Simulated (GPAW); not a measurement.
## Screening of a field by H/Ni(111)

Wanted: the out-of-plane polarisability of H/Ni(111).

Program: GPAW 26.7.0. Level of theory: GPAW, PAW setups; slab in vacuum, relaxation, in the first sound run; inputs show where later runs differ. Results are calculated unless marked as measured.

## Step 1: The starting structure

The cell holds 5 atoms: 4 Ni and 1 H. Cell: a = 2.489 Å, b = 2.489 Å, c = 20.792 Å, α = 90.0°, β = 90.0°, γ = 60.0°. Vacuum lies along c.

Structure file:

```cif
data_structure
_symmetry_space_group_name_H-M 'P 1'
_symmetry_Int_Tables_number 1
_cell_length_a 2.4890
_cell_length_b 2.4890
_cell_length_c 20.7923
_cell_angle_alpha 90.000
_cell_angle_beta 90.000
_cell_angle_gamma 60.000
_cell_volume 111.56
loop_
_atom_site_label
_atom_site_type_symbol
_atom_site_fract_x
_atom_site_fract_y
_atom_site_fract_z
_atom_site_occupancy
Ni1 Ni 0.00000 0.00000 0.33666 1
Ni2 Ni 0.33333 0.33333 0.43440 1
Ni3 Ni 0.66667 0.66667 0.53215 1
Ni4 Ni 0.00000 0.00000 0.62989 1
H5 H 0.33333 0.33333 0.66334 1
```

## Step 2: Relaxing the atoms

The atoms are relaxed first, since the surface dipole, and with it the work function, follows the positions of the outer layers. The lowest 2 atoms are held at bulk positions and keep their forces.

run.py

```python
import json
import numpy as np
from ase import Atoms
from ase.constraints import FixAtoms
from ase.optimize import BFGS
from gpaw import GPAW, PW

slab = Atoms(
    ['Ni', 'Ni', 'Ni', 'Ni', 'H'],
    positions=[
        [0.00000, 0.00000, 7.00000],
        [1.24451, 0.71852, 9.03227],
        [2.48902, 1.43703, 11.06455],
        [0.00000, 0.00000, 13.09682],
        [1.24451, 0.71852, 13.79234]],
    cell=[[2.48902, 0.0, 0.0], [1.24451, 2.15555, 0.0], [0.0, 0.0, 20.79234]],
    pbc=[True, True, False],
    magmoms=[0.7, 0.7, 0.7, 0.7, 0.0])

slab.calc = GPAW(mode=PW(500), xc='PBE', kpts={'size': (14, 14, 1), 'gamma': True},
                 occupations={'name': 'fermi-dirac', 'width': 0.1}, nbands='160%',
                 convergence={'density': 1e-05}, maxiter=200,
                 poissonsolver={'dipolelayer': 'xy'},
                 symmetry={'tolerance': 1e-3, 'extra_ids': [1, 1, 0, 0, 0]}, txt='slab.txt')
result = {}
slab.set_constraint(FixAtoms([0, 1]))
path = []
opt = BFGS(slab, maxstep=0.2)
opt.attach(lambda: path.append((slab.get_potential_energy(), slab.positions.tolist(), slab.get_forces().tolist())))
result['relaxed'] = bool(opt.run(fmax=0.03, steps=40))
result['path'] = path
energy = slab.get_potential_energy()
fermi = slab.calc.get_fermi_level()
v = slab.calc.get_electrostatic_potential().mean((0, 1)) - fermi
n = slab.calc.get_pseudo_density().mean((0, 1))
L = slab.cell[2, 2]
z = np.arange(len(v)) * L / len(v)
low, high = slab.positions[:, 2].min(), slab.positions[:, 2].max()
below, above = np.interp([low - 4.8, high + 4.8], z, v)
slopes = [np.interp(x, z, np.gradient(v, z)) for x in (low - 4.8, high + 4.8)]
eps = np.array([[slab.calc.get_eigenvalues(k, s) for k in range(len(slab.calc.get_ibz_k_points()))]
                for s in range(slab.calc.get_number_of_spins())]) - fermi
top, bottom = eps[eps < 0].max(), eps[eps > 0].min()
dipole = slab.get_dipole_moment()[2]
print(f'energy {energy:.4f} eV, Fermi level {fermi:.4f} eV, dipole {dipole:.5f} e A')
print(f'potential 4.8 A off the faces, from the Fermi level: lower {below:.4f} eV, upper {above:.4f} eV')
print(f'slope of the potential there: lower {slopes[0]:.5f}, upper {slopes[1]:.5f} eV/A')
print(f'nearest levels on the mesh: {top:.4f} and {bottom:.4f} eV')
print('magnetic moment', round(slab.get_magnetic_moment(), 3))
result.update(energy=energy, fermi=fermi, dipole=dipole, below=below, above=above, slopes=slopes, edges=[top, bottom],
              z=z.tolist(), v=v.tolist(), n=n.tolist(), positions=slab.positions.tolist(),
              forces=slab.get_forces(apply_constraint=False).tolist(), moments=slab.get_magnetic_moments().tolist())
json.dump(result, open('result.json', 'w'))
```

Launch:

```sh
OMP_NUM_THREADS=1 OPENBLAS_NUM_THREADS=1 python run.py
```

The program printed:

```text
Step          Energy          fmax
BFGS:    0      -31.747333        0.943998
BFGS:    1      -31.765528        0.837263
BFGS:    2      -31.819145        0.355605
BFGS:    3      -31.821144        0.266469
BFGS:    4      -31.825338        0.161897
BFGS:    5      -31.826885        0.171319
BFGS:    6      -31.828433        0.239555
BFGS:    7      -31.830839        0.279518
BFGS:    8      -31.834572        0.259984
BFGS:    9      -31.837796        0.159360
BFGS:   10      -31.839185        0.050094
BFGS:   11      -31.839387        0.005376
energy -31.7295 eV, Fermi level 0.4569 eV, dipole 0.00224 e A
potential 4.8 A off the faces, from the Fermi level: lower 5.0985 eV, upper 5.0339 eV
slope of the potential there: lower -0.00042, upper 0.00030 eV/A
nearest levels on the mesh: -0.0017 and 0.0055 eV
magnetic moment 1.999
```

Run time: 55 min. Hardware: 1 thread of Intel Xeon Platinum 8259CL at 2.50GHz (Skylake/Cascade Lake), shared host; peak memory 0.32 GiB.

Step by step:

```
step  energy less that of the first step (eV)  largest force (eV/Å)
   1                                   0.0000                0.9440
   2                                  -0.0180                0.8373
   3                                  -0.0705                0.3556
   4                                  -0.0726                0.2665
   5                                  -0.0769                0.1619
   6                                  -0.0784                0.1713
   7                                  -0.0799                0.2396
   8                                  -0.0820                0.2795
   9                                  -0.0853                0.2600
  10                                  -0.0881                0.1594
  11                                  -0.0893                0.0501
  12                                  -0.0895                0.0054
```

The atoms that moved most (Å):

```
atom     dx     dy     dz  length
  H5  0.000  0.000  0.228   0.228
 Ni4  0.000  0.000  0.050   0.050
```

The relaxed structure:

```
Ni H
1.0
     2.48902    0.00000    0.00000
     1.24451    2.15555    0.00000
     0.00000    0.00000   20.79234
Ni H
4 1
Direct
  0.00000 0.00000 0.33666
  0.33333 0.33333 0.43440
  0.66667 0.66666 0.53237
  0.00000 0.00000 0.63227
  0.33333 0.33333 0.67428
```

Numbers from this step:

| Property | Result |
| --- | --- |
| dipole along the normal | 0.002236 e·Å |
| levels nearest the Fermi level on the mesh | -0.001660, 0.005488 eV from the Fermi level |
| upper work function | 5.034 eV |
| lower work function | 5.099 eV |
| site moments | 0.7118, 0.7047, 0.6159, 0.09162, -0.001695 μB |
| sum of the site moments | 2.122 μB |

Table of electrostatic potential energy of an electron (without an applied field's), less the Fermi level, planar mean by z:

z (Å), electrostatic potential energy of an electron (without an applied field's), less the Fermi level, planar mean (eV) and a bar from the least value:
```
      0.0        5.1 ##############################
      0.5        5.1 ##############################
      1.0        5.1 ##############################
      1.5        5.1 ##############################
      2.0        5.1 ##############################
      2.5        5.1 ##############################
      3.0        5.1 ##############################
      3.5        5.1 ##############################
      4.0        5.1 ##############################
      4.5        5.0 ##############################
      5.0        4.8 ##############################
      5.5        4.1 #############################
      6.0        1.6 ##########################
      6.5       -7.5 ##############
      7.0      -18.7 
      7.5       -7.5 ##############
      8.0       -0.3 #######################
      8.5       -6.9 ###############
      9.0      -18.7 
      9.5       -8.6 #############
     10.0       -0.4 #######################
     10.5       -5.8 ################
     11.0      -18.4 
     11.5       -9.6 ###########
     12.0       -0.3 #######################
     12.5       -3.9 ###################
     13.0      -17.5 ##
     13.5      -12.7 ########
     14.0       -4.0 ###################
     14.5        2.5 ###########################
     15.0        4.5 #############################
     15.5        4.9 ##############################
     16.0        5.0 ##############################
     16.5        5.0 ##############################
     17.0        5.0 ##############################
     17.5        5.0 ##############################
     18.0        5.0 ##############################
     18.5        5.0 ##############################
     19.0        5.0 ##############################
     19.5        5.0 ##############################
     20.0        5.0 ##############################
     20.5        5.0 ##############################
```

Pseudo valence density, planar mean against z:

z (Å), pseudo valence density, planar mean (e/Å³) and a bar:
```
     0.00       0.00 
     0.58       0.00 
     1.16       0.00 
     1.73       0.00 
     2.31       0.00 
     2.70       0.00 
     3.27       0.00 
     3.85       0.00 
     4.43       0.00 
     5.01       0.01 
     5.58       0.04 
     6.16       0.22 ##
     6.74       2.47 ####################
     7.32       2.04 #################
     7.70       0.44 ####
     8.28       0.38 ###
     8.86       3.13 ##########################
     9.43       1.44 ############
    10.01       0.29 ##
    10.59       1.01 ########
    11.17       3.61 ##############################
    11.74       0.46 ####
    12.32       0.33 ###
    12.90       2.59 #####################
    13.28       3.42 ############################
    13.86       0.54 ####
    14.44       0.15 #
    15.02       0.03 
    15.59       0.00 
    16.17       0.00 
    16.75       0.00 
    17.33       0.00 
    17.90       0.00 
    18.29       0.00 
    18.87       0.00 
    19.44       0.00 
    20.02       0.00 
    20.60       0.00
```

Site moment by atom:

```
atom  site moment (μB)
 Ni1             0.712
 Ni2             0.705
 Ni3             0.616
 Ni4             0.092
  H5            -0.002
```

The relaxation lowered the energy of the cell by 0.0895 eV (energies extrapolated to zero smearing; the optimiser's log prints free energies). The largest force left on a free atom is 0.0054 eV/Å.

## Step 3: Plane waves, PBE

With the geometry fixed, the planar mean of the potential gives the vacuum level on each side.

This step: GPAW, PAW setups; slab in vacuum (GPAW 26.7.0).

run.py, as its differences from that of step 2:

```diff
@@ -3,4 +3,2 @@
 from ase import Atoms
-from ase.constraints import FixAtoms
-from ase.optimize import BFGS
 from gpaw import GPAW, PW
@@ -12,5 +10,5 @@
         [1.24451, 0.71852, 9.03227],
-        [2.48902, 1.43703, 11.06455],
-        [0.00000, 0.00000, 13.09682],
-        [1.24451, 0.71852, 13.79234]],
+        [2.48902, 1.43703, 11.06928],
+        [0.00000, 0.00000, 13.14642],
+        [1.24451, 0.71852, 14.01992]],
     cell=[[2.48902, 0.0, 0.0], [1.24451, 2.15555, 0.0], [0.0, 0.0, 20.79234]],
@@ -23,10 +21,4 @@
                  poissonsolver={'dipolelayer': 'xy'},
-                 symmetry={'tolerance': 1e-3, 'extra_ids': [1, 1, 0, 0, 0]}, txt='slab.txt')
+                 symmetry={'tolerance': 1e-3}, txt='slab.txt')
 result = {}
-slab.set_constraint(FixAtoms([0, 1]))
-path = []
-opt = BFGS(slab, maxstep=0.2)
-opt.attach(lambda: path.append((slab.get_potential_energy(), slab.positions.tolist(), slab.get_forces().tolist())))
-result['relaxed'] = bool(opt.run(fmax=0.03, steps=40))
-result['path'] = path
 energy = slab.get_potential_energy()
```

The program printed:

```text
energy -31.7295 eV, Fermi level 0.4569 eV, dipole 0.00213 e A
potential 4.8 A off the faces, from the Fermi level: lower 5.0980 eV, upper 5.0343 eV
slope of the potential there: lower -0.00039, upper 0.00028 eV/A
nearest levels on the mesh: -0.0017 and 0.0054 eV
magnetic moment 1.999
```

Elapsed: 6.1 min, on 1 thread; peak memory 0.32 GiB.

Numbers from this step:

```
dipole along the normal                    : 0.002129 e·Å
levels nearest the Fermi level on the mesh : -0.001690, 0.005401 eV from the Fermi level
lower work function                        : 5.098 eV
site moments                               : 0.7116, 0.7047, 0.6159, 0.09163, -0.001696 μB
```

Table of electrostatic potential energy of an electron (without an applied field's), less the Fermi level, planar mean by z:

```
z (Å)  electrostatic potential energy of an electron (without an applied field's), less the Fermi level, planar mean (eV)
  0.0                                                                                                                5.07
  0.5                                                                                                                5.10
  1.0                                                                                                                5.10
  1.5                                                                                                                5.10
  2.0                                                                                                                5.10
  2.5                                                                                                                5.10
  3.0                                                                                                                5.10
  3.5                                                                                                                5.09
  4.0                                                                                                                5.08
  4.5                                                                                                                5.03
  5.0                                                                                                                4.84
  5.5                                                                                                                4.15
  6.0                                                                                                                1.58
  6.5                                                                                                               -7.46
  7.0                                                                                                               -18.7
  7.5                                                                                                               -7.52
  8.0                                                                                                              -0.331
  8.5                                                                                                               -6.87
  9.0                                                                                                               -18.7
  9.5                                                                                                               -8.61
 10.0                                                                                                              -0.404
 10.5                                                                                                               -5.79
 11.0                                                                                                               -18.4
 11.5                                                                                                               -9.64
 12.0                                                                                                              -0.300
 12.5                                                                                                               -3.90
 13.0                                                                                                               -17.5
 13.5                                                                                                               -12.7
 14.0                                                                                                               -4.01
 14.5                                                                                                                2.54
 15.0                                                                                                                4.50
 15.5                                                                                                                4.92
 16.0                                                                                                                5.01
 16.5                                                                                                                5.03
 17.0                                                                                                                5.03
 17.5                                                                                                                5.03
 18.0                                                                                                                5.03
 18.5                                                                                                                5.03
 19.0                                                                                                                5.03
 19.5                                                                                                                5.03
 20.0                                                                                                                5.03
 20.5                                                                                                                5.04
```

The pseudo valence density, planar mean by z:

z (Å), pseudo valence density, planar mean (e/Å³) and a bar:
```
     0.00       0.00 
     0.58       0.00 
     1.16       0.00 
     1.73       0.00 
     2.31       0.00 
     2.70       0.00 
     3.27       0.00 
     3.85       0.00 
     4.43       0.00 
     5.01       0.01 
     5.58       0.04 
     6.16       0.22 ##
     6.74       2.47 ####################
     7.32       2.04 #################
     7.70       0.44 ####
     8.28       0.38 ###
     8.86       3.13 ##########################
     9.43       1.44 ############
    10.01       0.29 ##
    10.59       1.01 ########
    11.17       3.61 ##############################
    11.74       0.46 ####
    12.32       0.33 ###
    12.90       2.59 #####################
    13.28       3.42 ############################
    13.86       0.54 ####
    14.44       0.15 #
    15.02       0.03 
    15.59       0.00 
    16.17       0.00 
    16.75       0.00 
    17.33       0.00 
    17.90       0.00 
    18.29       0.00 
    18.87       0.00 
    19.44       0.00 
    20.02       0.00 
    20.60       0.00
```

Force by atom:

```
atom  x (eV/Å)  y (eV/Å)  z (eV/Å)    size
 Ni1    0.0000    0.0000    0.0930  0.0930
 Ni2    0.0000    0.0000   -0.0898  0.0898
 Ni3    0.0000    0.0000    0.0041  0.0041
 Ni4    0.0000    0.0000   -0.0014  0.0014
  H5    0.0000    0.0000   -0.0052  0.0052
```

The potential is flat to 3.9e-4 eV/Å where it is read, so the vacuum is wide enough.

(Continued in part 2 of 3.)

[Logs are printed without paths, hosts, clocks, repeated set-up lines and the standing remarks that a program may print on its own settings, such as how far it seeks lower states.]

[Hosts, paths, dates, database ids (printed as entryN), source tags and the programs' standing remarks are cut or masked in the printed files.]
